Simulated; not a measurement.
Entries from a set of simulations; values are calculated unless marked as measured.

## Structural relaxation of C(111) slab, H on the bottom face (63 atoms)

The cell holds 63 atoms: 54 C and 9 H. Cell: a = 7.567 Å, b = 7.567 Å, c = 17.724 Å, α = 90.0°, β = 90.0°, γ = 120.0°. It derives from C (diamond-structure). diamond-structure C (a = 3.567 A), (111) slab of 6 atomic planes, 3 x 3 surface cells, H on the broken bonds of the bottom face, 12 A of vacuum; displaced by a Gaussian of 0.02 A; then relaxed. Regions: slab, 54 atoms (54 C); hydrogen, 9 atoms (9 H). Vacuum lies along c.

* method: Kohn-Sham DFT, PBE+D3(BJ), PAW (set soft_2), plane waves
* program: unnamed code
* settings of one run: cutoff 420 eV, 2×2×1 k-mesh, Gaussian occupations, smearing width 0.025 eV, threads 4, repeats 1×1×1
* cost: 4 runs, 3.1 min in all on 4 threads of Arm Neoverse V2, shared host (the runs of this entry)
* notes: The program’s warnings: xc potential rough in thin density. 2 levels are partly filled, by over 2 % (on the run’s k-points): no clear gap opens at this level. Levels of broken or missing bonds inside a gap of the host would look the same. The main run has no spin polarisation, so any moments at edges, vacancies or dangling bonds can’t form in it. The electron count is odd and the run has no spin polarisation.
* energy change in the relaxation: -82.51 meV/atom
* r.m.s. displacement: 0.072 Å
* largest displacement: 0.165 Å
* free energy per atom: -217.1333 eV/atom
* r.m.s. force component: 0.7412 eV/Å
* wall time of the 3 DFT runs: 3.1 min

Relaxation lowers the energy by 82.5 meV/atom and moves atoms by 0.072 Å r.m.s.; the r.m.s. force component goes from 1.6 to 0.74 eV/Å, held atoms included. By the final cutoffs no bond was broken or made. First to last step the energy falls by 5.198 eV; the largest move, 0.16 Å, is that of C5.

[Hosts, paths, dates, database ids (printed as entryN), source tags and the programs' standing remarks are cut or masked in the printed files.]
